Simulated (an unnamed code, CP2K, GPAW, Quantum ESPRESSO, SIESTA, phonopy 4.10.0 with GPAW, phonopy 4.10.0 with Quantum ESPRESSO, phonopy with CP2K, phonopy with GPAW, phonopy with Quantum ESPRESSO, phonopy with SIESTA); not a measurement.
## TiO2 (P-6m2): zone-centre modes from displaced atoms

Aim: the zone-centre modes of TiO2 (P-6m2) from the forces on displaced atoms, in more than one program.

Calculated with Quantum ESPRESSO 7.5; DFT LDA, scalar-relativistic, plane waves, JTH PAW pseudopotentials (first level).

Report form: the programs' logs are mostly left out.

### 1. The starting structure

The cell holds 3 atoms: 1 Ti and 2 O. Cell: a = 3.020 Å, b = 3.020 Å, c = 20.000 Å, α = 90.0°, β = 90.0°, γ = 120.0°. Vacuum lies along c.

### 2. A first look

A cheap run with smearing and empty bands tells whether the crystal has a gap, which sets the smearing width and the k meshes later on.

This step: DFT LDA, scalar-relativistic, plane waves, PAW; PAW set soft_1 (unnamed code).

Input file input.yaml:

```yaml
crystal:
  lattice:
    - [3.02, 0.0, 0.0]
    - [-1.51, 2.6154, 0.0]
    - [0.0, 0.0, 20.0]
  atoms:
    - { symbol: Ti, position: [0.333333, 0.666667, 0.5] }
    - { symbol: O, position: [0.666667, 0.333333, 0.56125] }
    - { symbol: O, position: [0.666667, 0.333333, 0.43875] }
kpoints:
  mp_grid: { grid: [9, 9, 1] }
hamiltonian:
  xc: lda
  pseudopotentials: { kind: paw, paw: { folder: soft_1 }, xc_functional: pbe }
scf:
  occupations: { method: gaussian, width: 0.1 }
output:
  forces: true
  stress: true
  eigenvalues: true
```

Started as:

```bash
> dft run input.yaml --threads 2 --pin off --max-ram 5120MiB --backend cpu --events-out ev --progress --plain --runs-dir out
```

Elapsed: 3.2 s, on 2 threads of Arm Neoverse N1, shared host; peak memory 0.32 GiB; 6.1 s of CPU time.

Worked out from the results:

| Quantity | Value |
| --- | --- |
| gap on the k-mesh | 1.075 eV |
| area per atom | 2.633 Å² |

A gap of 1.1 eV opens on this mesh, so the crystal is taken as an insulator.

### 3. Relaxing the cell, Quantum ESPRESSO LDA

A level has its own equilibrium cell, which is sought here; levels that aren't relaxed below take the first one's cell. Plane waves with JTH PAW potentials: the basis doesn't move with the atoms and converges with the cutoff.

This step: DFT LDA, scalar-relativistic, plane waves, JTH PAW pseudopotentials (Quantum ESPRESSO 7.5).

Input file relax.py:

```python
import os
import numpy as np
from ase.io import read, write
from ase.calculators.espresso import Espresso, EspressoProfile
from ase.constraints import FixSymmetry
from ase.optimize import BFGS
from ase.filters import FrechetCellFilter

def calculator(label):
    return Espresso(profile=EspressoProfile(command='mpirun -n 2 pw.x -nk 2', pseudo_dir=os.path.abspath('pseudo')), directory=label,
                    pseudopotentials={'Ti': 'Ti.upf', 'O': 'O.upf'}, kpts=(9, 9, 1),
                    input_data=dict(ecutwfc=68.0, ecutrho=340.0, occupations='smearing', smearing='gaussian', degauss=0.002, conv_thr=1e-10,
                                    mixing_beta=0.7, electron_maxstep=200, tprnfor=True, tstress=True))

atoms = read('POSCAR')
atoms.set_constraint(FixSymmetry(atoms, symprec=1e-3))
atoms.calc = calculator('relax')
opt = BFGS(FrechetCellFilter(atoms, mask=[1, 1, 0, 0, 0, 1]), trajectory='relax.traj')
if not opt.run(fmax=0.002, steps=80):
    raise RuntimeError('relaxation not converged')
print('cell', atoms.cell.cellpar().round(4), 'volume per atom', round(atoms.get_volume() / len(atoms), 4))
```

Input file POSCAR:

```
Ti O 
 1.0000000000000000
     3.0200000000000000    0.0000000000000000    0.0000000000000000
    -1.5100000000000000    2.6154000000000002    0.0000000000000000
     0.0000000000000000    0.0000000000000000   20.0000000000000000
 Ti  O  
   1   2
Direct
  0.3333330000000000  0.6666670000000000  0.5000000000000000
  0.6666670000000001  0.3333330000000000  0.5612500000000001
  0.6666670000000001  0.3333330000000000  0.4387500000000000
```

Started as:

```bash
> python relax.py
```

The steps of the relaxation:

| step | energy less that of the first step (eV) | largest force (eV/Å) | volume (Å³) |
| --- | --- | --- | --- |
| 1 | 0.0000 | 3.2626 | 157.97 |
| 2 | -0.4223 | 2.2958 | 154.29 |
| 3 | -0.7758 | 2.5344 | 141.62 |
| 4 | -0.8997 | 0.2062 | 144.63 |
| 5 | -0.9235 | 0.2962 | 142.95 |
| 6 | -0.9539 | 0.1737 | 138.44 |
| 7 | -0.9548 | 0.0432 | 138.38 |
| 8 | -0.9548 | 0.0003 | 138.39 |

| cell as run | before | after | change |
| --- | --- | --- | --- |
| a (Å) | 3.020 | 2.827 | -6.4 % |
| b (Å) | 3.020 | 2.827 | -6.4 % |

The atoms that moved most (Å, along periodic axes as changes of fractional coordinates times the final cell, across vacuum about the mean position):

| atom | dx | dy | dz | length |
| --- | --- | --- | --- | --- |
| O2 | 0.000 | 0.000 | -0.114 | 0.114 |
| O3 | 0.000 | 0.000 | 0.114 | 0.114 |

The relaxed structure:

```cif
data_structure
_symmetry_space_group_name_H-M 'P 1'
_symmetry_Int_Tables_number 1
_cell_length_a 2.8267
_cell_length_b 2.8267
_cell_length_c 20.0000
_cell_angle_alpha 90.000
_cell_angle_beta 90.000
_cell_angle_gamma 120.000
_cell_volume 138.39
loop_
_atom_site_label
_atom_site_type_symbol
_atom_site_fract_x
_atom_site_fract_y
_atom_site_fract_z
_atom_site_occupancy
Ti1 Ti 0.33333 0.66667 0.50000 1
O2 O 0.66667 0.33333 0.55555 1
O3 O 0.66667 0.33333 0.44445 1
```

Numbers from this step:

| Property | Result |
| --- | --- |
| area per atom | 2.307 Å² |

The cutoff is raised for this step, since the stress converges more slowly than the forces and a low one would shrink the cell.

### 4. Forces on displaced atoms, Quantum ESPRESSO LDA (own cell)

At the zone centre all cells move alike, so single atoms of the unit cell are moved, by 0.02 Å along the few directions that symmetry leaves unlike. In this tall cell the chosen directions point almost along c, so the in-plane shifts are only some thousandths of an Å and the in-plane and shear modes carry more noise.

Input file forces.py:

```python
import os
import numpy as np
from ase.io import read, write
from ase.calculators.espresso import Espresso, EspressoProfile
from glob import glob

def calculator(label):
    return Espresso(profile=EspressoProfile(command='mpirun -n 2 pw.x -nk 2', pseudo_dir=os.path.abspath('pseudo')), directory=label,
                    pseudopotentials={'Ti': 'Ti.upf', 'O': 'O.upf'}, kpts=(9, 9, 1),
                    input_data=dict(ecutwfc=50.0, ecutrho=250.0, occupations='smearing', smearing='gaussian', degauss=0.002, conv_thr=1e-10,
                                    mixing_beta=0.7, electron_maxstep=200, tprnfor=True, tstress=False))

forces = []
for name in sorted(glob('POSCAR-*')):
    atoms = read(name, format='vasp')
    atoms.calc = calculator(name.replace('POSCAR', 'disp'))
    forces.append(atoms.get_forces())
    print(name, 'energy', round(atoms.get_potential_energy(), 6), 'eV  largest force', round(float(abs(forces[-1]).max()), 5), 'eV/A', flush=True)
np.save('forces.npy', np.array(forces))
```

Input file POSCAR:

```
Ti O 
 1.0000000000000000
     2.8266973169689691    0.0000000000000000    0.0000000000000000
    -1.4133486834844842    2.4479916708706839    0.0000000000000000
     0.0000000000000000    0.0000000000000000   20.0000000000000000
 Ti  O  
   1   2
Direct
  0.3333333333333334  0.6666666666666666  0.5000000000000000
  0.6666666666666666  0.3333333333333334  0.5555455000000000
  0.6666666666666666  0.3333333333333334  0.4444545000000000
```

Input file displace.py:

```python
import phonopy
from phonopy.interface.calculator import read_crystal_structure, write_supercells_with_displacements

cell, info = read_crystal_structure('POSCAR', interface_mode='vasp')
ph = phonopy.Phonopy(cell, supercell_matrix=[1, 1, 1], primitive_matrix='P')
ph.generate_displacements(distance=0.02)
write_supercells_with_displacements('vasp', ph.supercell, ph.supercells_with_displacements)
ph.save('phonopy_disp.yaml')
print(len(ph.supercells_with_displacements), 'displaced supercells of', len(ph.supercell), 'atoms')
```

Started as:

```bash
> python displace.py
> python forces.py
```

The largest force components lie between 0.45 and 0.56 eV/Å. The forces are taken at 50 Ry, well under the cutoff of the relaxation, so they carry a larger basis error.

### 5. From forces to phonons, Quantum ESPRESSO LDA (own cell)

Forces over shifts give the constants, symmetry fills in the rest, and the drift of the forces is removed so that the acoustic modes vanish at Γ.

Input file phonons.py:

```python
import numpy as np
import phonopy

ph = phonopy.load('phonopy_disp.yaml', produce_fc=False, is_nac=False)
f = np.load('forces.npy')
ph.forces = f - f.mean(axis=1, keepdims=True)
ph.produce_force_constants()
ph.symmetrize_force_constants()
ph.run_qpoints([[0, 0, 0]])
print('THz', np.round(ph.qpoints.frequencies[0], 3))
ph.set_irreps([0, 0, 0], degeneracy_tolerance=0.05)
ph.show_irreps()
```

Started as:

```bash
> python phonons.py
```

Numbers from this step:

| Item | Value |
| --- | --- |
| highest optical zone-centre mode (no LO-TO term) | 745.6 cm⁻¹ |
| lowest optical zone-centre mode | -306.7 cm⁻¹ |

No LO-TO term; unit eigenvectors of the mass-weighted matrix. Modes at Γ, with each element's share of the kinetic energy (negative means imaginary):

| mode | frequency (cm⁻¹) | Ti % | O % |
| --- | --- | --- | --- |
| 1 | -306.7 | 0 | 100 |
| 2 | -306.7 | 0 | 100 |
| 3 | 0.0 | 60 | 40 |
| 4 | 0.0 | 60 | 40 |
| 5 | 0.0 | 60 | 40 |
| 6 | 445.5 | 40 | 60 |
| 7 | 445.5 | 40 | 60 |
| 8 | 630.4 | 40 | 60 |
| 9 | 745.6 | 0 | 100 |

Displacements in mode 1 (-306.7 cm⁻¹), the largest set to 1:
```
Ti1  0.00  0.00  0.00
O2   0.27  1.00  0.00
O3  -0.27 -1.00  0.00
```

Displacements in mode 7 (445.5 cm⁻¹), the largest set to 1:
```
Ti1  0.18  0.67  0.00
O2  -0.27 -1.00  0.00
O3  -0.27 -1.00  0.00
```

The lowest optical mode at Γ is imaginary, 307i cm⁻¹.

### 6. Relaxing the cell, GPAW LDA

A level has its own equilibrium cell, which is sought here; levels that aren't relaxed below take the first one's cell. Plane waves don't move with the atoms and converge with the cutoff; the PAW setups add fixed atomic parts.

This step: DFT LDA, scalar-relativistic, plane waves, GPAW PAW setups (GPAW 26.7.0).

Input file relax.py:

```python
import os
import numpy as np
from ase.io import read, write
from gpaw import GPAW, PW, FermiDirac
from ase.constraints import FixSymmetry
from ase.optimize import BFGS
from ase.filters import FrechetCellFilter

def calculator(label):
    return GPAW(mode=PW(850), xc='LDA', kpts={'size': (9, 9, 1), 'gamma': True}, occupations=FermiDirac(0.01),
                convergence={'forces': 1e-4, 'density': 1e-7}, maxiter=200, txt=label + '.txt')

atoms = read('POSCAR')
atoms.set_constraint(FixSymmetry(atoms, symprec=1e-3))
atoms.calc = calculator('relax')
opt = BFGS(FrechetCellFilter(atoms, mask=[1, 1, 0, 0, 0, 1]), trajectory='relax.traj')
if not opt.run(fmax=0.002, steps=80):
    raise RuntimeError('relaxation not converged')
print('cell', atoms.cell.cellpar().round(4), 'volume per atom', round(atoms.get_volume() / len(atoms), 4))
```

POSCAR is that of step 4.

Started as:

```bash
> mpirun -n 2 gpaw python relax.py
```

The steps of the relaxation:

| step | energy less that of the first step (eV) | largest force (eV/Å) | volume (Å³) |
| --- | --- | --- | --- |
| 1 | 0.0000 | 0.0812 | 138.39 |
| 2 | -0.0002 | 0.0392 | 138.47 |
| 3 | -0.0004 | 0.0096 | 138.58 |
| 4 | -0.0004 | 0.0100 | 138.61 |
| 5 | -0.0004 | 0.0026 | 138.70 |
| 6 | -0.0004 | 0.0004 | 138.70 |

| cell as run | before | after | change |
| --- | --- | --- | --- |
| a (Å) | 2.827 | 2.830 | +0.1 % |
| b (Å) | 2.827 | 2.830 | +0.1 % |

Final coordinates:

```cif
data_structure
_symmetry_space_group_name_H-M 'P 1'
_symmetry_Int_Tables_number 1
_cell_length_a 2.8298
_cell_length_b 2.8298
_cell_length_c 20.0000
_cell_angle_alpha 90.000
_cell_angle_beta 90.000
_cell_angle_gamma 120.000
_cell_volume 138.70
loop_
_atom_site_label
_atom_site_type_symbol
_atom_site_fract_x
_atom_site_fract_y
_atom_site_fract_z
_atom_site_occupancy
Ti1 Ti 0.33333 0.66667 0.50000 1
O2 O 0.66667 0.33333 0.55565 1
O3 O 0.66667 0.33333 0.44435 1
```

Numbers from this step:

```
area per atom : 2.312 Å²
```

The cutoff is raised for this step, since the stress converges more slowly than the forces and a low one would shrink the cell.

### 7. Forces on displaced atoms, GPAW LDA (own cell)

In this tall cell the chosen directions point almost along c, so the in-plane shifts are only some thousandths of an Å and the in-plane and shear modes carry more noise.

Input file forces.py:

```python
import os
import numpy as np
from ase.io import read, write
from gpaw import GPAW, PW, FermiDirac
from glob import glob
from ase.parallel import parprint, world

def calculator(label):
    return GPAW(mode=PW(650), xc='LDA', kpts={'size': (9, 9, 1), 'gamma': True}, occupations=FermiDirac(0.01),
                convergence={'forces': 1e-4, 'density': 1e-7}, maxiter=200, txt=label + '.txt')

forces = []
for name in sorted(glob('POSCAR-*')):
    atoms = read(name, format='vasp')
    atoms.calc = calculator(name.replace('POSCAR', 'disp'))
    forces.append(atoms.get_forces())
    parprint(name, 'energy', round(atoms.get_potential_energy(), 6), 'eV  largest force', round(float(abs(forces[-1]).max()), 5), 'eV/A', flush=True)
if world.rank == 0:
    np.save('forces.npy', np.array(forces))
```

Input file POSCAR:

```
Ti O 
 1.0000000000000000
     2.8297858557339715    0.0000000000000000    0.0000000000000000
    -1.4148929028669854    2.4506664527692621    0.0000000000000000
     0.0000000000000000    0.0000000000000000   20.0000000000000000
 Ti  O  
   1   2
Direct
  0.3333333333333332  0.6666666666666665  0.5000000000000000
  0.6666666666666666  0.3333333333333333  0.5556457000000000
  0.6666666666666666  0.3333333333333333  0.4443543000000000
```

displace.py is that of step 4.

Started as:

```bash
> python displace.py
> mpirun -n 2 gpaw python forces.py
```

Numbers from this step:

```
net force left over, by displaced cell : 1.00e-5, 0.00448, 0.00199 eV/Å
```

The largest force components lie between 0.44 and 0.55 eV/Å. The forces are taken at 650 eV, well under the cutoff of the relaxation, so they carry a larger basis error.

### 8. Force constants by phonopy, GPAW LDA (own cell)

phonons.py is that of step 5.

Started as:

```bash
> python phonons.py
```

Worked out from the results:

| Property | Result |
| --- | --- |
| highest optical zone-centre mode (no LO-TO term) | 746.0 cm⁻¹ |
| lowest optical zone-centre mode | -301.9 cm⁻¹ |

No LO-TO term; unit eigenvectors of the mass-weighted matrix. Modes at Γ, with each element's share of the kinetic energy (negative means imaginary):

| mode | frequency (cm⁻¹) | Ti % | O % |
| --- | --- | --- | --- |
| 1 | -301.9 | 0 | 100 |
| 2 | -301.9 | 0 | 100 |
| 3 | 0.0 | 60 | 40 |
| 4 | 0.0 | 60 | 40 |
| 5 | 0.0 | 60 | 40 |
| 6 | 443.9 | 40 | 60 |
| 7 | 443.9 | 40 | 60 |
| 8 | 630.6 | 40 | 60 |
| 9 | 746.0 | 0 | 100 |

The highest optical mode goes from 745.6 cm⁻¹ in the first level to 746.0 cm⁻¹, in a cell 0.2 % larger.

### 9. The two compared: Quantum ESPRESSO LDA JTH PAW 50 (own cell) and GPAW LDA 650 (own cell)

Modes are matched by rank at each shared wavevector, so modes of unlike symmetry can be paired where their order differs.

Worked out from the results:

```yaml
root_mean_square_difference: 2.92 cm⁻¹
largest_difference: 4.8 cm⁻¹
```

Mode numbers are those of the first run; the acoustic modes at Γ are left out. Frequencies side by side, by row:

| q (reciprocal lattice) | mode | Quantum ESPRESSO LDA JTH PAW 50 (own cell) (cm⁻¹) | GPAW LDA 650 (own cell) (cm⁻¹) |
| --- | --- | --- | --- |
| 0 0 0 | 1 | -306.7 | -301.9 |
| 0 0 0 | 2 | -306.7 | -301.9 |
| 0 0 0 | 6 | 445.5 | 443.9 |
| 0 0 0 | 7 | 445.5 | 443.9 |
| 0 0 0 | 8 | 630.4 | 630.6 |
| 0 0 0 | 9 | 745.6 | 746 |

The largest difference on the solved modes is 4.8 cm⁻¹, 0.64 % of the first level's highest frequency, between 307i and 302i cm⁻¹ as paired by rank.

### 10. Relaxing the cell, SIESTA LDA TZP

A level has its own equilibrium cell, which is sought here; levels that aren't relaxed below take the first one's cell. Strictly confined atomic orbitals (TZP) keep the basis small; forces then carry an error of the basis and a ripple from the real-space grid.

This step: DFT LDA, numerical atomic orbitals (TZP), PseudoDojo norm-conserving pseudopotentials converted to PSML (SIESTA 5.4.2).

Input file relax.py:

```python
import os
import numpy as np
from ase.io import read, write
from ase.units import Rydberg
from ase.calculators.siesta import Siesta
from ase.calculators.siesta.parameters import Species
from ase.constraints import FixSymmetry
from ase.optimize import BFGS
from ase.filters import FrechetCellFilter

def calculator(label):
    return Siesta(label='siesta', directory=label, command='mpirun -n 2 siesta < PREFIX.fdf > PREFIX.out', xc='PW92', basis_set='TZP',
                  energy_shift=0.02 * Rydberg, mesh_cutoff=800 * Rydberg, spin='non-polarized', pseudo_path=os.path.abspath('pseudo'), symlink_pseudos=True,
                  species=[Species(symbol=e, basis_set='TZP', pseudopotential=e + '.psml') for e in ['Ti', 'O']],
                  fdf_arguments={'kgrid.MonkhorstPack': ['9 0 0 0.0', '0 9 0 0.0', '0 0 1 0.0'], 'SCF.DM.Tolerance': 1e-6, 'MaxSCFIterations': 200, 'SCF.MustConverge': True,
                                 'ElectronicTemperature': '0.01 eV', 'SCF.Mixer.Weight': 0.2, 'SCF.Mixer.History': 8, 'Diag.ParallelOverK': True,
                                 'Grid.CellSampling': ['0.5 0.5 0.0', '0.5 0.0 0.5', '0.0 0.5 0.5']})

atoms = read('POSCAR')
atoms.set_constraint(FixSymmetry(atoms, symprec=1e-3))
atoms.calc = calculator('relax')
opt = BFGS(FrechetCellFilter(atoms, mask=[1, 1, 0, 0, 0, 1]), trajectory='relax.traj')
if not opt.run(fmax=0.002, steps=80):
    raise RuntimeError('relaxation not converged')
print('cell', atoms.cell.cellpar().round(4), 'volume per atom', round(atoms.get_volume() / len(atoms), 4))
```

Input file POSCAR:

```
Ti O 
 1.0000000000000000
     2.8266973169689691    0.0000000000000000    0.0000000000000000
    -1.4133486834844842    2.4479916708706839    0.0000000000000000
     0.0000000000000000    0.0000000000000000   20.0000000000000000
 Ti  O  
   1   2
Direct
  0.3333333333333334  0.6666666666666666  0.5000000000000000
  0.6666666666666666  0.3333333333333334  0.5555455000000000
  0.6666666666666666  0.3333333333333334  0.4444545000000000
```

Started as:

```bash
> python relax.py
```

Relaxation path:

| step | energy less that of the first step (eV) | largest force (eV/Å) | volume (Å³) |
| --- | --- | --- | --- |
| 1 | 0.0000 | 0.3686 | 138.39 |
| 2 | -0.0148 | 0.1375 | 137.48 |
| 3 | -0.0310 | 0.2571 | 135.13 |
| 4 | -0.0330 | 0.1915 | 134.66 |
| 5 | -0.0345 | 0.0147 | 134.11 |
| 6 | -0.0345 | 0.0025 | 134.11 |

| cell as run | before | after | change |
| --- | --- | --- | --- |
| a (Å) | 2.827 | 2.783 | -1.6 % |
| b (Å) | 2.827 | 2.783 | -1.6 % |

Final coordinates:

```
CELL_PARAMETERS angstrom
2.78264 0.00000 0.00000
-1.39132 2.40983 0.00000
0.00000 0.00000 20.00000
ATOMIC_POSITIONS crystal
Ti 0.33333 0.66667 0.50000
O 0.66667 0.33333 0.55535
O 0.66667 0.33333 0.44465
```

Worked out from the results:

- area per atom: 2.235 Å²

The free energy falls by 11.5 meV an atom, and the optimiser's largest gradient, the cell's included, ends at 1.9e-4 eV/Å.

### 11. Displaced cells, SIESTA LDA TZP (own cell)

Input file forces.py:

```python
import os
import numpy as np
from ase.io import read, write
from ase.units import Rydberg
from ase.calculators.siesta import Siesta
from ase.calculators.siesta.parameters import Species
from glob import glob

def calculator(label):
    return Siesta(label='siesta', directory=label, command='mpirun -n 2 siesta < PREFIX.fdf > PREFIX.out', xc='PW92', basis_set='TZP',
                  energy_shift=0.02 * Rydberg, mesh_cutoff=800 * Rydberg, spin='non-polarized', pseudo_path=os.path.abspath('pseudo'), symlink_pseudos=True,
                  species=[Species(symbol=e, basis_set='TZP', pseudopotential=e + '.psml') for e in ['Ti', 'O']],
                  fdf_arguments={'kgrid.MonkhorstPack': ['9 0 0 0.0', '0 9 0 0.0', '0 0 1 0.0'], 'SCF.DM.Tolerance': 1e-6, 'MaxSCFIterations': 200, 'SCF.MustConverge': True,
                                 'ElectronicTemperature': '0.01 eV', 'SCF.Mixer.Weight': 0.2, 'SCF.Mixer.History': 8, 'Diag.ParallelOverK': True,
                                 'Grid.CellSampling': ['0.5 0.5 0.0', '0.5 0.0 0.5', '0.0 0.5 0.5']})

forces = []
for name in sorted(glob('POSCAR-*')):
    atoms = read(name, format='vasp')
    atoms.calc = calculator(name.replace('POSCAR', 'disp'))
    forces.append(atoms.get_forces())
    print(name, 'energy', round(atoms.get_potential_energy(), 6), 'eV  largest force', round(float(abs(forces[-1]).max()), 5), 'eV/A', flush=True)
np.save('forces.npy', np.array(forces))
```

Input file POSCAR:

```
Ti O 
 1.0000000000000000
     2.7826362853972326    0.0000000000000000    0.0000000000000000
    -1.3913181176986160    2.4098337270801253    0.0000000000000000
     0.0000000000000000    0.0000000000000000   20.0000000000000000
 Ti  O  
   1   2
Direct
  0.3333333333333333  0.6666666666666666  0.5000000000000000
  0.6666666666666666  0.3333333333333333  0.5553524000000000
  0.6666666666666666  0.3333333333333333  0.4446476000000000
```

displace.py is that of step 7.

Started as:

```bash
> python displace.py
> python forces.py
```

Numbers from this step:

- net force left over, by displaced cell: 0.00455, 0.00558, 0.00804 eV/Å

The largest force components lie between 0.49 and 0.62 eV/Å.

(Continued in part 2 of 2.)

[Host names and launcher messages were left out of these logs when they were recorded.]

[Logs are printed without paths, hosts, clocks, repeated set-up lines and the standing remarks that a program may print on its own settings, such as how far it seeks lower states.]

[Hosts, paths, dates, database ids (printed as entryN), source tags and the programs' standing remarks are cut or masked in the printed files.]
